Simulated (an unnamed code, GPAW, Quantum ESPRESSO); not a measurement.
# Simulated XPS, UPS and emission spectra of KBr

What would valence photoemission of KBr look like, and what sets its shape?

Calculated with the unnamed code, Quantum ESPRESSO 7.5 and GPAW 26.7.0; DFT, LDA, plane-wave PAW, default files, scalar-relativistic, in the first sound run; inputs show where later runs differ.

## (1) Starting point

Symmetry: Fm-3m, No. 225, cubic system. Conventional cell: a = 6.600 Å, b = 6.600 Å, c = 6.600 Å, α = 90.00°, β = 90.00°, γ = 90.00°. Nearest to Br lie 6 K at 3.30 Å. Nearest to K lie 6 Br at 3.30 Å. Farther neighbours and most contacts between anions are not listed.

## (2) The base run

First the ground state, then the DOS by atom and shell, which the cross sections turn into spectra. The DOS is taken on a denser mesh than the density.

input.yaml

```yaml
crystal:
  lattice:
    - [0.0, 3.3, 3.3]
    - [3.3, 0.0, 3.3]
    - [3.3, 3.3, 0.0]
  atoms:
    - { symbol: Br, position: [0.5, 0.5, 0.5] }
    - { symbol: K, position: [0.0, 0.0, 0.0] }
kpoints:
  mp_grid: { grid: [8, 8, 8] }
  band_path:
    path:
      - [[0.0, 0.0, 0.0], [0.5, 0.0, 0.5], [0.625, 0.25, 0.625]]
      - [[0.375, 0.375, 0.75], [0.0, 0.0, 0.0], [0.5, 0.5, 0.5], [0.5, 0.25, 0.75], [0.5, 0.0, 0.5]]
    npoints: 15
scf:
  occupations: { method: fermi_dirac, width: 0.02 }
  n_extra_bands: 8
hamiltonian:
  xc: lda
  pseudopotentials: { kind: paw }
output:
  forces: true
  stress: true
  dos:
    projected: true
    de: 0.05
    e_range: [-28, 12]
    nscf_kmesh: { grid: [12, 12, 12] }
  fatbands: true
```

Launch:

```bash
dft run input.yaml --threads 2 --pin off --max-ram 6144MiB --backend cpu --events-out ev --progress --plain --runs-dir out
```

Numbers of over 12 decimals in the logs are rounded to 6 here.

The log of the run:

```text
scf.n_extra_bands = 8 over 8 filled bands (N_el = 16.0): the run solves 16 bands
Engine: dft, aarch64-unknown-linux-gnu
Pseudopotentials: kind: paw
Pseudopotential: Br, paw, valence charge 7, recommended cutoff 420 eV (normal), Br.paw
Pseudopotential: K, paw, valence charge 9, recommended cutoff 420 eV (normal), K.paw
Functional definition: SPW92
  exchange = slater_x
  correlation = pw_c
Crystal: 2 atoms, lattice volume = 71.874 Å³
Basis set: ecut = 420 eV, 1411 PW (Γ)
Bands: 16, of which v1, the nominal top of the filled ones, is band 8 counted from 1 (7 counted from 0)
Symmetry: 48 space group operations
Space group: Fm-3m (ITA 225), of the structure as read, at distance tolerance 4.2e-5 Å
k-points: 29 of 512
Non-local potential: Br, projectors of the file, l = 0: 2, l = 1: 2, l = 2: 2
Non-local potential: K, projectors of the file, l = 0: 3, l = 1: 2, l = 2: 2
PAW form: soft (Blöchl's): semilocal exchange-correlation on the pseudo side does not see the compensation charge
PAW frozen core: Br, regenerated for the run's functional, and the local potential with it (the file was generated under x = pbe(κ = 0.804, μ = 0.219515), c = pbe(β = 0.066725))
PAW frozen core: K, regenerated for the run's functional, and the local potential with it (the file was generated under x = pbe(κ = 0.804, μ = 0.219515), c = pbe(β = 0.066725))
PAW one-centre angular grid: Br, 110 points (default); XC on 64 Gauss nodes
PAW one-centre angular grid: K, 110 points (default); XC on 64 Gauss nodes
Initial density: superposition of atomic densities (neutral atoms: chi_scale 0, normalization atom), corrected by the library's trained network
Initial wavefunctions: pseudopotential atomic-orbital guess
Functional: x = slater, c = lda
SCF iter   1: F=—  HF=-4193.599968 eV  |F-HF|=—  |Δ(HF+E_count)|=         —  Δρ=4.64e-3  dr2=9.30e-3  ethr=1.77e-3  ⟨swp⟩=7.1  Hψ=3076  notcnv=0
preconditioner: auto → none  [insulator: Δε(μ)=3.992 eV  Ē_g=15.839 eV  σ=0.020 eV  W_gap=1.00  n_scr=14 (ndim 8)  ℏωp=16.4 eV  f_vac=0.056  D(μ)=0.00/eV (n_scr^D=0)  ε∞_Penn≈2.1]
SCF iter   2: F=—  HF=-4193.597305 eV  |F-HF|=—  |Δ(HF+E_count)|=   2.66e-3  Δρ=2.27e-3  dr2=1.83e-3  ethr=5.82e-5  ⟨swp⟩=2.7  Hψ=966  notcnv=0  defer=63
SCF iter   3: F=—  HF=-4193.596844 eV  |F-HF|=—  |Δ(HF+E_count)|=   4.61e-4  Δρ=1.21e-4  dr2=6.49e-6  ethr=1.14e-5  ⟨swp⟩=1.0  Hψ=401  notcnv=0  defer=63
SCF iter   4: F=—  HF=-4193.596846 eV  |F-HF|=—  |Δ(HF+E_count)|=   2.59e-6  Δρ=3.75e-5  dr2=1.50e-6  ethr=4.05e-8  ⟨swp⟩=2.1  Hψ=637  notcnv=0  defer=63
iter 5 did not close the SCF: its close was put off for the readings that it lacked (scf_convergence_deferred on its scf_iter line)
SCF iter   5: F=-4193.596846 eV  HF=-4193.596846 eV  |F-HF|=9.95e-9  |Δ(HF+E_count)|=   5.52e-7  Δρ=1.56e-5  dr2=3.92e-8  ethr=9.38e-9  ⟨swp⟩=2.6  Hψ=604  notcnv=0  defer=63
SCF iter   6: F=-4193.596846 eV  HF=-4193.596846 eV  |F-HF|=5.01e-9  |Δ(HF+E_count)|=   4.74e-9  Δρ=4.89e-6  dr2=7.92e-9  ethr=2.45e-10  ⟨swp⟩=7.7  Hψ=2294  notcnv=0
SCF 1 converged in 6 iterations: F = -4193.596846 eV  dr2 = 7.92e-9
  greatest PAW one-centre occupation: 0.985 electrons in one spin orbital (limit 2), on the K atom at site 1 (counted from 0), in its partial waves of l = 0
NSCF: frozen V_eff on 92 k-points
NSCF: frozen V_eff on 72 k-points
SCF converged after 6 iterations
Free energy (F): -4193.596846 eV
Harris-Foulkes:  -4193.596846 eV  (|F-HF|=5.01e-9)
Internal energy: -4193.596846 eV  (E = F + TS)
E sigma→0 (E₀):  -4193.596846 eV
Fermi energy:    2.818147 eV
--- Per-component energies (eV) ---
  E_band       = -136.998470
  E_kinetic    = 387.767560
  E_local      = -841.624435  (includes V_loc(G=0)·N_el)
  E_nonlocal   = 87.034518
  E_hartree    = 270.620611
  E_xc         = -394.594868
  E_vxc        = -268.879598  (∫ρ·V_xc dr)
  E_paw        = -2903.278393  (= ΣΔE_a)
  E_vpaw       = -42.539505  (= ΣTr[D̂ρ^β])
  E_aug_tail   = -0.000004  (compensation charges beyond the density's cutoff)
  E_ewald      = -799.985846
  E_core_change = 0.464011  (= ΣΔE_core)
  E_smearing   = -0.000000  (= −TS)
  E_closure    = -0.000000  (closes the sum)
  Σ components = -4193.596846   (vs F -4193.596846, Δ=0.00e0)
--- Forces (eV/Å), atoms counted from 1 ---
  atom   1  Br     0.00000000    -0.00000000    -0.00000000
  atom   2  K     -0.00000000     0.00000000     0.00000000
  max |Σ_I F_I| component: 1.13e-29 eV/Å
--- Stress (GPa, compression-positive) ---
       -1.644350       0.000000       0.000000
       -0.000000      -1.644350       0.000000
        0.000000      -0.000000      -1.644350
  P = ⅓ Tr σ = -1.6443 GPa (-16.443 kbar)
--- Band table (eV; the first three rows and the last of 29) ---
  k-point 0: bands = [... 4 lower, -10.3458, 0.7871, 0.7871, 0.7871, 4.8176, 8.1438, 8.1438, 8.1438, ... 4 higher]
  k-point 1: bands = [... 4 lower, -10.3107, 0.5436, 0.7317, 0.7317, 5.2266, 8.0273, 8.3302, 8.3302, ... 4 higher]
  k-point 2: bands = [... 4 lower, -10.2304, 0.0673, 0.6040, 0.6040, 6.1075, 7.9920, 8.8499, 8.8499, ... 4 higher]
  k-point 28: bands = [... 4 lower, -10.2633, 0.1698, 0.1698, 0.2201, 7.8844, 7.8844, 8.7494, 9.5038, ... 4 higher]
```

Elapsed: 3.9 s, on 2 threads of Arm Neoverse V1, shared host; peak memory 0.36 GiB; 7.6 s of CPU time.

This step gave:

| Property | Result |
| --- | --- |
| free energy | -4193.5968 eV |
| Fermi energy | 2.818 eV |
| symmetry operations | 48 |
| pressure | -1.644 GPa |
| gap on the k-mesh | 4.030 eV |
| zero of energy | valence-band maximum |
| share of occupied states in no projected shell | 0.0041 of the occupied states in the window |
| gap on the path | 4.030 eV |
| least direct gap on the path | 4.030 eV |
| valence top on path | 0 eV |

Electronic bands along the path, in eV, zero at the valence-band maximum; v1 is the highest filled band, c1 the lowest empty one:

```tsv
point	v4	v3	v2	v1	c1
Γ	-11.13	0.00	0.00	0.00	4.03
0.47 of the way	-11.06	-0.71	-0.15	-0.15	5.40
X	-11.17	-0.85	-0.30	-0.30	5.57
0.47 of the way	-11.15	-0.82	-0.40	-0.31	5.75
U	-11.07	-0.73	-0.68	-0.35	6.29
jump to K	-11.07	-0.73	-0.68	-0.35	6.29
0.47 of the way	-10.99	-0.88	-0.29	-0.28	5.96
Γ	-11.13	0.00	0.00	0.00	4.03
0.47 of the way	-11.03	-0.66	-0.17	-0.17	5.20
L	-10.91	-1.25	-0.35	-0.35	6.24
0.47 of the way	-10.98	-1.04	-0.48	-0.37	6.64
W	-11.05	-0.62	-0.62	-0.57	7.10
0.47 of the way	-11.10	-0.78	-0.45	-0.42	6.05
X	-11.17	-0.85	-0.30	-0.30	5.57
```

Of the projections kept (Br s, Br p, K s, K p, not projected), the largest for each band there; the rest of the weight can lie on other orbitals:

```tsv
point	v4	v3	v2	v1	c1
Γ	K p 1.00	Br p 0.99	Br p 0.99	Br p 0.99	K s 0.76
X	K p 0.99	Br p 0.97	Br p 0.98	Br p 0.98	not projected 1.00
U	K p 0.92	Br p 0.97	Br p 0.94	Br p 0.98	not projected 0.95
K	K p 0.92	Br p 0.97	Br p 0.94	Br p 0.98	not projected 0.95
Γ	K p 1.00	Br p 0.99	Br p 0.99	Br p 0.99	K s 0.76
L	K p 0.84	Br p 0.83	Br p 0.99	Br p 0.99	not projected 1.00
```

The electronic bands as a text plot (rows in eV, shown from -8.0 to 7.1 only):

```
    6.8 |                 +++++                      +++++++
    6.2 |       ++      ++     ++             +++++++       +++
    5.5 |     ++  ++++++         +           +                 ++
    4.9 |   ++                    ++      +++
    4.3 |+++                        ++++++
    3.6 |
    3.0 |
    2.4 |
    1.8 |
    1.1 |
    0.5 |
   -0.1 |************************************************    ****
   -0.8 |    **********************        ****       ***********
   -1.4 |                                      *******
   -2.0 |
   -2.7 |
   -3.3 |
   -3.9 |
   -4.5 |
   -5.2 |
   -5.8 |
   -6.4 |
   -7.1 |
   -7.7 |
         Γ           X  U|K            Γ         L        W     X
```

The DOS has structure finer than the step of the table below, so its rows give means over 1 eV, whole bins alone (the curve runs from -14.0 to 10.4 eV). Peaks (eV: height): total -12.4: 11.4, -11.2: 38.2, -0.9: 6.82, -0.4: 14.6; K 3p -11.2: 37.8; Br 4p -0.9: 6.13, -0.4: 14.3; Br 4s -12.4: 9.69, -11.0: 1.32; K 4s -12.4: 0.767, -0.9: 0.565, 7.4: 0.752, 8.2: 0.312.

* holds the states left over by the projection beside any projected weight of its own. Table of DOS by E, zero at the valence-band maximum; means over each step; values in states/eV/cell:

```tsv
E (eV)	total	K 3p	Br 4p	Br 4s	K 4s	K 4p*
-13	0.309	0.0372	1.8e-4	0.251	0.0207	0
-12	1.69	0.150	8.5e-4	1.43	0.110	0
-11	6.00	5.77	0.0312	0.195	0.00303	0.00110
-10	0	0	0	0	0	0
-9	0	0	0	0	0	0
-8	0	0	0	0	0	0
-7	0	0	0	0	0	0
-6	0	0	0	0	0	0
-5	0	0	0	0	0	0
-4	0	0	0	0	0	0
-3	0	0	0	0	0	0
-2	0	0	0	0	0	0
-1	2.45	0	2.24	0.00825	0.175	0.0367
0	3.55	0	3.48	8.4e-4	0.00637	0.0544
1	0	0	0	0	0	0
2	0	0	0	0	0	0
3	0	0	0	0	0	0
4	0.0231	0	8.4e-4	0.00466	0.0172	4.5e-4
5	0.196	0	0.0159	0.0304	0.141	0.00956
6	1.33	0	0.0485	0.0436	0.372	0.862
7	2.08	0	0.0666	0.0255	0.575	1.41
8	1.61	0	0.0345	0.00305	0.299	1.27
9	4.10	0	0.0236	0.00150	0.0761	4.00
```

Sums over each group's atoms; a table of it gives point samples, which can step over narrow peaks. The DOS of the group by E, zero at the valence-band maximum; values in states/eV:

```tsv
E (eV)	K2: K 3p	Br1: Br 4p	Br1: Br 4s	K2: K 4s
-2	0	0	0	0
0	0	1.07	1.5e-4	7.1e-4
2	0	0	0	0
4	0	5.2e-5	8.8e-4	0.00311
6	0	0.0520	0.0484	0.393
8	0	0.0159	9.4e-4	0.214
10	0	0.00797	2.4e-4	0.0130
```

This run's widths, added to any smearing of the DOS itself: Gaussian 0.2 eV, Lorentzian 0.1 eV plus 0.08 an eV of depth. The intensity by binding energy, zero at the valence-band maximum; values in % of the maximum within 13 eV:

```tsv
binding energy (eV)	21.2 eV	100 eV	1486.7 eV	8047.8 eV
-1.0	0.720	0.494	0.828	0.829
-0.5	1.80	0.965	1.92	1.92
0.0	19.8	8.54	19.9	19.9
0.5	71.9	30.5	72.0	72.1
1.0	33.5	14.7	34.1	34.5
1.5	2.87	1.53	3.06	3.08
2.0	0.883	0.711	1.08	1.08
2.5	0.450	0.566	0.661	0.655
3.0	0.276	0.538	0.511	0.501
3.5	0.187	0.556	0.452	0.439
4.0	0.135	0.602	0.436	0.419
4.5	0.103	0.672	0.448	0.425
5.0	0.0805	0.767	0.482	0.452
5.5	0.0648	0.893	0.537	0.496
6.0	0.0533	1.06	0.617	0.561
6.5	0.0447	1.29	0.729	0.652
7.0	0.0380	1.60	0.887	0.778
7.5	0.0327	2.05	1.11	0.956
8.0	0.0284	2.72	1.46	1.21
8.5	0.0249	3.80	1.99	1.60
9.0	0.0220	5.66	2.92	2.25
9.5	0.0196	9.29	4.70	3.41
10.0	0.0176	17.7	8.77	5.91
10.5	-	42.1	20.4	12.5
11.0	-	94.6	45.0	25.9
11.5	-	69.1	34.7	24.9
12.0	-	33.1	22.9	32.0
12.5	-	23.1	22.0	41.8
13.0	-	12.4	11.4	21.1
13.5	-	6.74	5.58	9.45
```

Maxima picked by a test of local sharpness, so broad peaks and shoulders can be missing; peaks within 0.45 eV of a curve's cut are left out. Valence peaks, by row:

```tsv
photon energy (eV)	binding energy (eV)	height (% of the maximum within 13 eV)	main shell	its share (%)
21.2	0.8617	42.77	Br 4p	99.86
21.2	0.3617	100	Br 4p	99.98
100	11.11	100	K 3p	97.5
100	0.8617	18.62	Br 4p	95.77
100	0.3617	42.17	Br 4p	99.02
1487	12.31	23.56	Br 4s	65.57
1487	11.11	47.6	K 3p	90.21
1487	0.8617	43.33	Br 4p	98.32
1487	0.3617	100	Br 4p	99.73
8048	12.41	43.1	Br 4s	93.39
8048	11.16	27.67	K 3p	57.88
8048	0.8617	43.8	Br 4p	97.2
8048	0.3617	100	Br 4p	99.66
```

Shapes are the site's partial DOS without matrix elements, which overweights lines from ligand s bands. Table of intensity by emission energy less the core level's binding energy, zero at the valence-band maximum; read off at these points; values in % of the unpolarised maximum:

```tsv
emission energy less the core level's binding energy (eV)	Br K-beta valence	Br L3-N1
-13.50	1.17	48.0
-13.00	1.30	75.7
-12.50	1.46	98.9
-12.39	1.50	100.0
-12.00	1.65	89.3
-11.50	1.83	64.4
-11.00	1.98	45.9
-10.50	2.08	31.4
-10.00	2.18	21.0
-9.50	2.32	14.5
-9.00	2.51	10.5
-8.50	2.77	7.95
-8.00	3.09	6.23
-7.50	3.50	5.01
-7.00	4.02	4.11
-6.50	4.67	3.44
-6.00	5.50	2.92
-5.50	6.59	2.51
-5.00	8.02	2.19
-4.50	9.97	1.92
-4.00	12.7	1.71
-3.50	16.6	1.54
-3.00	22.6	1.40
-2.50	31.7	1.31
-2.00	45.9	1.28
-1.50	66.3	1.41
-1.00	88.8	1.71
-0.50	99.9	1.53
0.00	89.0	1.11
0.50	65.7	0.869
1.00	45.0	0.744
```

Sums over each group's atoms; left-over states aren't shared out by site. Site centres, by row:

```tsv
group	element	shell	occupied states	centre of occupied part (eV)	centre up to the window's top (eV)
Br1	Br	4s	1.885	-12.21	-11.22
Br1	Br	4p	5.751	-0.5735	-0.3133
K2	K	4s	0.3147	-5.776	4.683
K2	K	3p	5.956	-11.16	-11.16
```

The spectra weight each projected shell by its atomic cross section (Dirac–Hartree–Slater) and angular factor, for unpolarised light with the analyser at 45° from the beam. Broadening, on top of any smearing of the DOS itself: a Gaussian of 0.2 eV and a Lorentzian of 0.1 eV plus 0.08 times the binding energy (full widths), Fermi edge at 300 K. Curves are cut 10 eV under the photon energy, above any shell that the free atom's threshold puts out of reach, or at the lower edge of the window: 10.1 eV at 21.2 eV, 14 eV at 100 eV, 14 eV at 1486.7 eV and 14 eV at 8047.8 eV. A star in tables and legends marks shells that hold the states left over by the projection (0.4 % of the filled ones), a stand-in for orbitals that the files don't project on. Dipole terms alone, which is rough above 3 keV; no background, satellites or final-state effects.

How the area divides among the shells (%):

```tsv
shell	21.2 eV	100 eV	1486.7 eV	8047.8 eV
Br 4s	0.0	8.0	17.8	44.4
Br 4p	99.9	14.1	40.7	40.0
K 3p	0.0	77.7	41.3	15.2
```

Cross sections used, in Mb an electron:

```tsv
shell	21.2 eV	100 eV	1486.7 eV	8047.8 eV
Br 4s	-	0.072	0.0013	3.9e-5
Br 4p	3.2	0.032	8.7e-4	9.9e-6
K 3p	-	0.20	8.2e-4	3.4e-6
```

At this level the gap is 4.03 eV on the path.

[end of part 1 of 8]

[Logs are printed without paths, hosts, clocks, repeated set-up lines and the standing remarks that a program may print on its own settings, such as how far it seeks lower states.]

[Hosts, paths, dates, database ids (printed as entryN), source tags and the programs' standing remarks are cut or masked in the printed files.]

[Maps of the electrostatic potential energy from the unnamed code leave out the sawtooth potential of an applied field or a dipole correction, so their vacuum need not be flat; work functions include it.]

[Peak lists hold at most the 14 tallest peaks of each spectrum; further lines can be left out.]
